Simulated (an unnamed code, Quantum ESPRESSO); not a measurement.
# honeycomb SbBi, 1 layer in an electric field, part 3 of 6

Aim: how honeycomb SbBi, 1 layer screens a field along its normal, and what the field does to its bands.

Quantum ESPRESSO 7.5; plane-wave DFT, PBE, GBRV ultrasoft pseudopotentials; geometry and cross-check by the unnamed code with PAW datasets.

So far. Step 3 (SCF with pw.x: no field): The run needed 12 iterations to bring the estimated error under 1e-09 Ry; the largest force on any atom, held or free, is 0.01 eV/Å. Step 4 (Electrostatic potential): The vacuum is flat to 0.2 meV/Å, so its level is well defined. Inside the slab the curve depends on the local part of the pseudopotentials; only the vacuum level has a meaning of its own.

## 5. Band structure: no field

A bands run reads the converged density and follows the path given under K_POINTS.

File f0.bands.in:

```
&control
  prefix = 'f0.bands'
  outdir = './out'
  pseudo_dir = './pseudo'
  calculation = 'bands'
  tefield = .true.
  dipfield = .true.
/
&system
  ibrav = 0
  nat = 2
  ntyp = 2
  ecutwfc = 40
  ecutrho = 200
  occupations = 'smearing'
  smearing = 'fd'
  degauss = 0.004
  edir = 3
  emaxpos = 0.97
  eopreg = 0.04
  eamp = 0.0
  nbnd = 21
/
&electrons
  conv_thr = 1e-07
  mixing_beta = 0.4
  electron_maxstep = 120
  mixing_mode = 'local-TF'
/
ATOMIC_SPECIES
  Bi  208.9804  bi_pbe_v1.uspp.F.UPF
  Sb  121.7600  sb_pbe_v1.4.uspp.F.UPF
CELL_PARAMETERS angstrom
  4.24584610211086 0.00000000000000 0.00000000000000
  -2.12292305105543 3.67701058498714 -0.00000000000000
  0.00000000000000 -0.00000000000000 18.69000000000000
ATOMIC_POSITIONS crystal
  Bi  0.666666666667 0.333333333333 0.455208835137
  Sb  0.333333333333 0.666666666667 0.544791164863
K_POINTS crystal_b
4
  0.0000000000 0.0000000000 0.0000000000 14
  0.5000000000 0.0000000000 0.0000000000 14
  0.3333333333 0.3333333333 0.0000000000 14
  0.0000000000 0.0000000000 0.0000000000 1
```

The run is started by

```bash
> cp -r out/f0.save out/f0.bands.save
> cp out/f0.xml out/f0.bands.xml
> OMP_NUM_THREADS=1 mpirun -n 2 pw.x -nk 2 -in f0.bands.in > f0.bands.out
```

The program printed:

```text
[banner, memory and clock lines left out]
Program PWSCF v.7.5 starts

          URL

     Presently no symmetry can be used with electric field

     Atomic positions and unit cell read from directory:
     ./out/f0.bands.save/

     G-vector sticks info

     bravais-lattice index     =            0
     lattice parameter (alat)  =       8.0235  a.u.
     unit-cell volume          =    1969.0876 (a.u.)^3
     number of atoms/cell      =            2
     number of atomic types    =            2
     number of electrons       =        30.00
     number of Kohn-Sham states=           21
     kinetic-energy cutoff     =      40.0000  Ry
     charge density cutoff     =     200.0000  Ry
     Exchange-correlation=  SLA  PW   PBX  PBC
                           (   1   4   3   4   0   0   0)

     celldm(1)=   8.023486  celldm(2)=   0.000000  celldm(3)=   0.000000
     celldm(4)=   0.000000  celldm(5)=   0.000000  celldm(6)=   0.000000

     crystal axes: (cart. coord. in units of alat)
               a(1) = (   1.000000   0.000000   0.000000 )
               a(2) = (  -0.500000   0.866025  -0.000000 )
               a(3) = (   0.000000  -0.000000   4.401949 )

     reciprocal axes: (cart. coord. in units 2 pi/alat)
               b(1) = (  1.000000  0.577350  0.000000 )
               b(2) = ( -0.000000  1.154701  0.000000 )
               b(3) = ( -0.000000  0.000000  0.227172 )

     PseudoPot. # 1 for Bi read from file:
     ./pseudo/bi_pbe_v1.uspp.F.UPF
     Pseudo is Ultrasoft + core correction, Zval = 15.0
     Generated by new atomic code, or converted to UPF format
     Using radial grid of  899 points,  6 beta functions with:
                l(1) =   0
                l(2) =   0
                l(3) =   1
                l(4) =   1
                l(5) =   2
                l(6) =   2
     Q(r) pseudized with  6 coefficients,  rinner =    1.000   1.000   1.000
                                                       1.000   1.000

     PseudoPot. # 2 for Sb read from file:
     ./pseudo/sb_pbe_v1.4.uspp.F.UPF
     Pseudo is Ultrasoft + core correction, Zval = 15.0
     Generated by new atomic code, or converted to UPF format
     Using radial grid of  891 points,  6 beta functions with:
                l(1) =   0
                l(2) =   0
                l(3) =   1
                l(4) =   1
                l(5) =   2
                l(6) =   2
     Q(r) pseudized with  8 coefficients,  rinner =    1.350   1.350   1.350
                                                       1.350   1.350

     atomic species   valence    mass     pseudopotential
     Bi               15.00   208.98040     Bi( 1.00)
     Sb               15.00   121.76000     Sb( 1.00)

     No symmetry found

   Cartesian axes

     site n.     atom                  positions (alat units)
         1        Bi     tau(   1) = (   0.5000000   0.2886751   2.0038063  )
         2        Sb     tau(   2) = (  -0.0000000   0.5773503   2.3981432  )

     number of k points=    43  Fermi-Dirac smearing, width (Ry)=  0.0040
                       cart. coord. in units 2pi/alat
        k(    1) = (   0.0000000   0.0000000   0.0000000), wk =   0.0465116
        k(    2) = (   0.0357143   0.0206197   0.0000000), wk =   0.0465116
        k(    3) = (   0.0714286   0.0412393   0.0000000), wk =   0.0465116
        k(    4) = (   0.1071429   0.0618590   0.0000000), wk =   0.0465116
        k(    5) = (   0.1428571   0.0824786   0.0000000), wk =   0.0465116
        k(    6) = (   0.1785714   0.1030983   0.0000000), wk =   0.0465116
        k(    7) = (   0.2142857   0.1237179   0.0000000), wk =   0.0465116
        k(    8) = (   0.2500000   0.1443376   0.0000000), wk =   0.0465116
        k(    9) = (   0.2857143   0.1649572   0.0000000), wk =   0.0465116
        k(   10) = (   0.3214286   0.1855769   0.0000000), wk =   0.0465116
        k(   11) = (   0.3571429   0.2061965   0.0000000), wk =   0.0465116
        k(   12) = (   0.3928571   0.2268162   0.0000000), wk =   0.0465116
        k(   13) = (   0.4285714   0.2474358   0.0000000), wk =   0.0465116
        k(   14) = (   0.4642857   0.2680555   0.0000000), wk =   0.0465116
        k(   15) = (   0.5000000   0.2886751   0.0000000), wk =   0.0465116
        k(   16) = (   0.4880952   0.3092948   0.0000000), wk =   0.0465116
        k(   17) = (   0.4761905   0.3299144   0.0000000), wk =   0.0465116
        k(   18) = (   0.4642857   0.3505341   0.0000000), wk =   0.0465116
        k(   19) = (   0.4523810   0.3711537   0.0000000), wk =   0.0465116
        k(   20) = (   0.4404762   0.3917734   0.0000000), wk =   0.0465116
        k(   21) = (   0.4285714   0.4123930   0.0000000), wk =   0.0465116
        k(   22) = (   0.4166667   0.4330127   0.0000000), wk =   0.0465116
        k(   23) = (   0.4047619   0.4536324   0.0000000), wk =   0.0465116
        k(   24) = (   0.3928571   0.4742520   0.0000000), wk =   0.0465116
        k(   25) = (   0.3809524   0.4948717   0.0000000), wk =   0.0465116
        k(   26) = (   0.3690476   0.5154913   0.0000000), wk =   0.0465116
        k(   27) = (   0.3571429   0.5361110   0.0000000), wk =   0.0465116
        k(   28) = (   0.3452381   0.5567306   0.0000000), wk =   0.0465116
        k(   29) = (   0.3333333   0.5773503   0.0000000), wk =   0.0465116
        k(   30) = (   0.3095238   0.5361110   0.0000000), wk =   0.0465116
        k(   31) = (   0.2857143   0.4948717   0.0000000), wk =   0.0465116
        k(   32) = (   0.2619048   0.4536324   0.0000000), wk =   0.0465116
        k(   33) = (   0.2380952   0.4123930   0.0000000), wk =   0.0465116
        k(   34) = (   0.2142857   0.3711537   0.0000000), wk =   0.0465116
        k(   35) = (   0.1904762   0.3299144   0.0000000), wk =   0.0465116
        k(   36) = (   0.1666667   0.2886751   0.0000000), wk =   0.0465116
        k(   37) = (   0.1428571   0.2474358   0.0000000), wk =   0.0465116
        k(   38) = (   0.1190476   0.2061965   0.0000000), wk =   0.0465116
        k(   39) = (   0.0952381   0.1649572   0.0000000), wk =   0.0465116
        k(   40) = (   0.0714286   0.1237179   0.0000000), wk =   0.0465116
        k(   41) = (   0.0476190   0.0824786   0.0000000), wk =   0.0465116
        k(   42) = (   0.0238095   0.0412393   0.0000000), wk =   0.0465116
        k(   43) = (   0.0000000   0.0000000   0.0000000), wk =   0.0465116

     Dense  grid:    93915 G-vectors     FFT dimensions: (  40,  40, 160)

     Smooth grid:    67217 G-vectors     FFT dimensions: (  36,  36, 144)

     Check: negative core charge=   -0.000004

     The potential is recalculated from file :
     ./out/f0.bands.save/charge-density

     negative rho (up, down):  4.655E-02 0.000E+00

[...]
-29.8081 -29.8033 -29.7746 -29.7735 -29.7554 -23.7223 -23.6957 -23.6871
   -23.6775 -23.6577 -11.9307  -9.4282  -4.3326  -2.7707  -2.7336   0.0569
     1.1660   2.0472   3.7146   4.3898   4.8402

          k = 0.4643 0.2681 0.0000 (  8426 PWs)   bands (ev):

   -29.8081 -29.8031 -29.7747 -29.7735 -29.7552 -23.7227 -23.6951 -23.6874
   -23.6775 -23.6572 -11.8390  -9.5249  -4.3293  -2.8285  -2.8083   0.1409
     1.0634   2.0439   3.6766   4.6618   5.1156

          k = 0.5000 0.2887 0.0000 (  8438 PWs)   bands (ev):

   -29.8081 -29.8030 -29.7747 -29.7735 -29.7552 -23.7229 -23.6949 -23.6876
   -23.6775 -23.6571 -11.8058  -9.5601  -4.3261  -2.8624  -2.8208   0.1746
     1.0241   2.0426   3.6598   4.8483   5.1206

          k = 0.4881 0.3093 0.0000 (  8410 PWs)   bands (ev):

   -29.8081 -29.8031 -29.7747 -29.7735 -29.7552 -23.7228 -23.6950 -23.6875
   -23.6775 -23.6570 -11.8030  -9.5613  -4.3256  -2.8633  -2.8420   0.2094
     1.0194   2.0248   3.6670   4.8638   5.1260

          k = 0.4762 0.3299 0.0000 (  8412 PWs)   bands (ev):

   -29.8080 -29.8031 -29.7747 -29.7735 -29.7552 -23.7225 -23.6952 -23.6874
   -23.6776 -23.6570 -11.7946  -9.5651  -4.3246  -2.9077  -2.8597   0.3093
     1.0045   1.9761   3.6888   4.9063   5.1419

          k = 0.4643 0.3505 0.0000 (  8414 PWs)   bands (ev):

   -29.8079 -29.8032 -29.7747 -29.7735 -29.7552 -23.7221 -23.6956 -23.6872
   -23.6778 -23.6570 -11.7808  -9.5715  -4.3242  -2.9987  -2.8598   0.4624
     0.9764   1.9089   3.7260   4.9660   5.1679

          k = 0.4524 0.3712 0.0000 (  8416 PWs)   bands (ev):

   -29.8077 -29.8032 -29.7747 -29.7735 -29.7552 -23.7216 -23.6961 -23.6869
   -23.6781 -23.6571 -11.7619  -9.5805  -4.3262  -3.1046  -2.8602   0.6526
     0.9317   1.8391   3.7801   5.0332   5.2026

          k = 0.4405 0.3918 0.0000 (  8414 PWs)   bands (ev):

   -29.8075 -29.8034 -29.7746 -29.7736 -29.7551 -23.7209 -23.6966 -23.6866
   -23.6784 -23.6571 -11.7383  -9.5924  -4.3336  -3.2109  -2.8623   0.8258
     0.9064   1.7814   3.8533   5.1029   5.2437

          k = 0.4286 0.4124 0.0000 (  8402 PWs)   bands (ev):

   -29.8073 -29.8035 -29.7746 -29.7736 -29.7551 -23.7202 -23.6973 -23.6862
   -23.6787 -23.6570 -11.7106  -9.6072  -4.3493  -3.3051  -2.8674   0.7630
     1.1057   1.7448   3.9486   5.1745   5.2875

          k = 0.4167 0.4330 0.0000 (  8422 PWs)   bands (ev):

   -29.8071 -29.8036 -29.7746 -29.7737 -29.7551 -23.7194 -23.6980 -23.6859
   -23.6792 -23.6571 -11.6797  -9.6248  -4.3762  -3.3772  -2.8770   0.6608
     1.3251   1.7316   4.0696   5.2495   5.3261

          k = 0.4048 0.4536 0.0000 (  8422 PWs)   bands (ev):

   -29.8068 -29.8038 -29.7746 -29.7737 -29.7551 -23.7186 -23.6987 -23.6855
   -23.6796 -23.6571 -11.6467  -9.6449  -4.4144  -3.4218  -2.8926   0.5513
     1.5270   1.7406   4.2198   5.3294   5.3425

          k = 0.3929 0.4743 0.0000 (  8412 PWs)   bands (ev):

   -29.8065 -29.8040 -29.7745 -29.7738 -29.7550 -23.7178 -23.6993 -23.6850
   -23.6801 -23.6570 -11.6127  -9.6668  -4.4610  -3.4378  -2.9158   0.4450
     1.6887   1.7771   4.4012   5.3100   5.4165

          k = 0.3810 0.4949 0.0000 (  8416 PWs)   bands (ev):

   -29.8062 -29.8042 -29.7745 -29.7738 -29.7550 -23.7170 -23.7000 -23.6846
   -23.6806 -23.6570 -11.5797  -9.6896  -4.5104  -3.4283  -2.9479   0.3496
     1.7697   1.8682   4.6115   5.2387   5.5096

          k = 0.3690 0.5155 0.0000 (  8410 PWs)   bands (ev):

   -29.8060 -29.8044 -29.7745 -29.7738 -29.7550 -23.7164 -23.7005 -23.6841
   -23.6811 -23.6570 -11.5495  -9.7115  -4.5564  -3.3981  -2.9895   0.2710
     1.8187   1.9558   4.8357   5.1724   5.6040

          k = 0.3571 0.5361 0.0000 (  8410 PWs)   bands (ev):

   -29.8057 -29.8046 -29.7745 -29.7739 -29.7550 -23.7159 -23.7008 -23.6836
   -23.6817 -23.6570 -11.5246  -9.7304  -4.5934  -3.3527  -3.0399   0.2130
     1.8677   2.0031   4.9911   5.2013   5.6612

          k = 0.3452 0.5567 0.0000 (  8416 PWs)   bands (ev):

   -29.8055 -29.8048 -29.7745 -29.7739 -29.7549 -23.7157 -23.7011 -23.6832
   -23.6822 -23.6569 -11.5077  -9.7439  -4.6175  -3.3006  -3.0940   0.1778
     1.9178   2.0086   4.9981   5.3854   5.6309

          k = 0.3333 0.5774 0.0000 (  8418 PWs)   bands (ev):

   -29.8053 -29.8049 -29.7745 -29.7739 -29.7549 -23.7156 -23.7011 -23.6828
   -23.6826 -23.6569 -11.5016  -9.7490  -4.6259  -3.2690  -3.1262   0.1661
     1.9565   1.9875   4.9909   5.5419   5.5445

          k = 0.3095 0.5361 0.0000 (  8420 PWs)   bands (ev):

   -29.8057 -29.8047 -29.7745 -29.7739 -29.7550 -23.7159 -23.7009 -23.6835
   -23.6818 -23.6570 -11.5301  -9.7241  -4.5905  -3.3820  -3.0101   0.2103
     1.8153   2.0680   5.0098   5.2994   5.4702

          k = 0.2857 0.4949 0.0000 (  8420 PWs)   bands (ev):

   -29.8061 -29.8044 -29.7745 -29.7738 -29.7550 -23.7165 -23.7005 -23.6842
   -23.6809 -23.6572 -11.6189  -9.6443  -4.4838  -3.5538  -2.8227   0.3320
     1.5900   2.1362   4.8585   5.1224   5.2773

          k = 0.2619 0.4536 0.0000 (  8434 PWs)   bands (ev):

   -29.8065 -29.8043 -29.7745 -29.7738 -29.7552 -23.7171 -23.7002 -23.6846
   -23.6802 -23.6576 -11.7607  -9.5143  -4.3098  -3.7158  -2.6211   0.5104
     1.3412   2.1624   4.5155   4.8738   5.1272

          k = 0.2381 0.4124 0.0000 (  8430 PWs)   bands (ev):

   -29.8070 -29.8043 -29.7744 -29.7737 -29.7554 -23.7175 -23.7002 -23.6847
   -23.6795 -23.6583 -11.9384  -9.3505  -4.0758  -3.8421  -2.4210   0.7168
     1.1065   2.1426   4.1703   4.5762   4.8140

          k = 0.2143 0.3712 0.0000 (  8446 PWs)   bands (ev):

   -29.8073 -29.8046 -29.7744 -29.7736 -29.7557 -23.7177 -23.7006 -23.6845
   -23.6789 -23.6592 -12.1342  -9.1728  -3.9121  -3.7907  -2.2369   0.8314
     0.9967   2.0930   3.8520   4.2794   4.5316

          k = 0.1905 0.3299 0.0000 (  8432 PWs)   bands (ev):

   -29.8076 -29.8049 -29.7743 -29.7736 -29.7560 -23.7174 -23.7015 -23.6839
   -23.6784 -23.6604 -12.3335  -8.9998  -3.9082  -3.4650  -2.0830   0.7019
     1.1340   2.0501   3.5679   3.9998   4.3128

          k = 0.1667 0.2887 0.0000 (  8404 PWs)   bands (ev):

   -29.8079 -29.8054 -29.7742 -29.7735 -29.7564 -23.7168 -23.7028 -23.6829
   -23.6779 -23.6618 -12.5257  -8.8467  -3.8175  -3.1105  -1.9709   0.6003
     1.2028   2.0494   3.3214   3.7479   4.1536

          k = 0.1429 0.2474 0.0000 (  8406 PWs)   bands (ev):

   -29.8081 -29.8060 -29.7740 -29.7735 -29.7568 -23.7162 -23.7045 -23.6817
   -23.6774 -23.6633 -12.7031  -8.7231  -3.6329  -2.7421  -1.9052   0.5571
     1.1672   2.0661   3.1130   3.5317   4.0333

          k = 0.1190 0.2062 0.0000 (  8380 PWs)   bands (ev):

   -29.8083 -29.8067 -29.7739 -29.7735 -29.7572 -23.7153 -23.7063 -23.6804
   -23.6770 -23.6647 -12.8601  -8.6321  -3.3551  -2.3794  -1.8799   0.5662
     1.0697   2.0232   2.9349   3.3518   3.9252

          k = 0.0952 0.1650 0.0000 (  8384 PWs)   bands (ev):

   -29.8084 -29.8073 -29.7737 -29.7734 -29.7576 -23.7145 -23.7083 -23.6791
   -23.6767 -23.6661 -12.9928  -8.5710  -2.9927  -2.0553  -1.8732   0.5883
     0.9681   1.8840   2.7749   3.1984   3.8164

          k = 0.0714 0.1237 0.0000 (  8378 PWs)   bands (ev):

   -29.8085 -29.8078 -29.7736 -29.7734 -29.7579 -23.7137 -23.7100 -23.6779
   -23.6764 -23.6672 -13.0985  -8.5338  -2.5613  -1.9343  -1.7311   0.4891
     0.9772   1.6808   2.6346   3.0673   3.7096

          k = 0.0476 0.0825 0.0000 (  8356 PWs)   bands (ev):

   -29.8085 -29.8082 -29.7735 -29.7734 -29.7582 -23.7131 -23.7114 -23.6769
   -23.6762 -23.6681 -13.1752  -8.5134  -2.0862  -1.9489  -1.5295   0.2055
     1.1133   1.4891   2.5257   2.9669   3.6122

          k = 0.0238 0.0412 0.0000 (  8327 PWs)   bands (ev):

   -29.8086 -29.8085 -29.7734 -29.7734 -29.7583 -23.7127 -23.7122 -23.6762
   -23.6760 -23.6686 -13.2217  -8.5037  -1.9656  -1.6196  -1.4042  -0.1703
     1.2625   1.3675   2.4560   2.9043   3.5362

          k = 0.0000 0.0000 0.0000 (  8291 PWs)   bands (ev):

   -29.8086 -29.8086 -29.7734 -29.7734 -29.7584 -23.7124 -23.7124 -23.6760
   -23.6760 -23.6687 -13.2372  -8.5010  -1.9717  -1.3626  -1.3626  -0.4025
     1.3278   1.3278   2.4313   2.8830   3.5053

     XML data file, pseudopotentials, collected wavefunctions

[key lines of the parts left out:]
Dipole field         -0.0006 Ry au,
```

Read from the output:

```
conduction bottom, on the run's zero : -0.4025 eV
```

Band numbers count within the set of bands kept for display. The electronic bands at the labelled points (eV, zero at the highest filled level of the SCF mesh; v1 is the highest filled band, c1 the lowest empty one):

```tsv
point	v4	v3	v2	v1	c1	c2	c3	c4
Γ	-7.14	-0.61	0.00	0.00	0.96	2.69	2.69	3.79
halfway	-7.37	-2.44	-0.88	-0.64	1.18	3.13	3.33	4.45
M	-8.20	-2.96	-1.50	-1.46	1.54	2.39	3.41	5.02
halfway	-8.26	-3.01	-2.01	-1.51	2.02	2.69	3.09	5.43
K	-8.39	-3.26	-1.91	-1.76	1.53	3.32	3.35	6.35
halfway	-7.48	-2.45	-1.75	-0.61	1.96	2.57	3.41	4.68
Γ	-7.14	-0.61	0.00	0.00	0.96	2.69	2.69	3.79
```

The electronic bands as a text plot (rows in eV, shown from -8.0 to 4.9 only):

```
    4.6 |+   ++++++++++                             +++++++++   +
    4.1 |++++++++++                                     +++++++++
    3.5 |+         +++++++++++++      +++++++++++++++++++       +
    3.0 |  +++++++++++++        ++++++++  ++++           +++++++
    2.5 |+++++++        ++++++++++++          +++++++++++++++++++
    1.9 |    +                 ++ ++++      +++++  ++++++++++
    1.4 | +++ +++++++++++++++++       ++++++                 +++
    0.8 |+                                                      +
    0.3 |
   -0.2 |*******                                           ******
   -0.8 |**************                          ****************
   -1.3 |     **     *****************      *****     **   **
   -1.8 |       *               ************        **  ***
   -2.4 |        ***                        ************
   -2.9 |           ******************      *****
   -3.4 |                             ******
   -4.0 |
   -4.5 |
   -5.1 |
   -5.6 |
   -6.1 |
   -6.7 |
   -7.2 |***********                                  ***********
   -7.7 |           ******                     *******
         Γ                   M           K                      Γ
```

Along this path the valence top lies at Γ and the conduction bottom at Γ.

[end of part 3 of 6]

[Logs are printed without paths, hosts, clocks, repeated set-up lines and the standing remarks that a program may print on its own settings, such as how far it seeks lower states.]

[Hosts, paths, dates, database ids (printed as entryN), source tags and the programs' standing remarks are cut or masked in the printed files.]

[Maps of the electrostatic potential energy from the unnamed code leave out the sawtooth potential of an applied field or a dipole correction, so their vacuum need not be flat; planar profiles and work functions include it.]
